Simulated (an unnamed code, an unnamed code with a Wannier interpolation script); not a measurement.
Rows from a G0W0 calculation on HfS2 (1T monolayer) (unnamed code; G0W0 on PBE, plane waves, PAW; 12×12×1 mesh, 545 empty bands, screening to 80 eV), in eV. Spin-orbit coupling is left out.

| row | k | band | start | Σx | Σc at the solution | Vxc |
| --- | --- | --- | --- | --- | --- | --- |
| A | Γ | c1 | -4.338 | -10.770 | -4.324 | -15.857 |
| B | (0.000, -0.500, 0.000) | v1 | -7.464 | -18.487 | 2.154 | -15.632 |
| C | (0.000, -0.500, 0.000) | c1 | -5.090 | -10.237 | -3.633 | -14.537 |
| D | Γ | v1 | -6.414 | -18.500 | 1.630 | -16.268 |
| E | (0.000, -0.500, 0.000) | v2 | -7.646 | -17.938 | 2.374 | -14.838 |
| F | (0.000, -0.500, 0.000) | c2 | -2.335 | -11.750 | -5.489 | -18.084 |

Q: Work out each quasiparticle level and how far it moved.

The quasiparticle equation reads E = start + Σx + Σc(E) − Vxc.

| row | E (eV) | shift (eV) |
| --- | --- | --- |
| A | -3.575 | +0.763 |
| B | -8.166 | −0.702 |
| C | -4.424 | +0.667 |
| D | -7.015 | −0.601 |
| E | -8.372 | −0.726 |
| F | -1.490 | +0.845 |

Limits: not at the basis limit; no spin-orbit coupling.

Run time: 16 min on 12 threads of Intel Xeon 6975P-C (Granite Rapids), shared host (unnamed code, G0W0, PBE, HfS2, 3 atoms, k-mesh 12×12×1, cutoff 420 eV, 545 empty bands, screening cutoff 80 eV, contour deformation).

[Runs of the session that timed out or met a known fault of the program may be left out.]

[Hosts, paths, dates, database ids (printed as entryN), source tags and the programs' standing remarks are cut or masked in the printed files.]
